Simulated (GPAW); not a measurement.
Computed results, one entry a study.

```xyz
16
Lattice="0.000 5.451 5.451 5.451 0.000 5.451 5.451 5.451 0.000" Properties=species:S:1:pos:R:3 pbc="T T T" subject="P K ELNES/XANES of zinc-blende (GaP)₁₋ₓ(InP)ₓ at x = 0 from DFT" method="X-ray absorption from dipole matrix elements to empty bands, plane-wave PAW PBE (and 1 further level or step)" program="GPAW 26.7.0" settings_of_one_run="absorber element P, edge K, core hole XCH, cutoff 400 eV, 3×3×3 k-mesh, smearing width 0.04 eV, charge keyword -1 e, hole distance 7.709 Å, k mesh spectrum 4×4×4, empty bands 166, core width tabulated 0.53 eV" cost="5 runs, 4.6 min in all on 4 MPI ranks of Arm Neoverse V1, shared host (the runs of this entry)" absorber_and_edge="P K, atom 2 of the ground-state input (counted from 1)" surroundings="4 Ga at 2.36 Å (tetrahedral)" highest_intensity_below_16_ev="3.8 eV above the zero, height 2.28" photon_energy_of_the_zero_with_the_added_terms="2140.0 eV (raw 2156.0 eV; uncertain by a few eV)"
Ga    0.000    0.000    0.000
P     1.363    1.363    1.363
Ga    2.725    2.725    0.000
P     4.088    4.088    1.363
Ga    2.725    0.000    2.725
P     4.088    1.363    4.088
Ga    5.451    2.725    2.725
P     6.814    4.088    4.088
Ga    0.000    2.725    2.725
P     1.363    4.088    4.088
Ga    2.725    5.451    2.725
P     4.088    6.814    4.088
Ga    2.725    2.725    5.451
P     4.088    4.088    6.814
Ga    5.451    5.451    5.451
P     6.814    6.814    6.814
```

[Logs are printed without paths, hosts, clocks, repeated set-up lines and the standing remarks that a program may print on its own settings, such as how far it seeks lower states.]

[Hosts, paths, dates, database ids (printed as entryN), source tags and the programs' standing remarks are cut or masked in the printed files.]

[Lists of maxima count a maximum above −3 eV only where it reaches 4 % of the highest in the window and stands out from its surroundings by 2 % of it (1.5 % where it reaches 55 %); shoulders and weaker maxima are passed over, and of the rest the first, up to two pre-edge ones and the few strongest are named.]
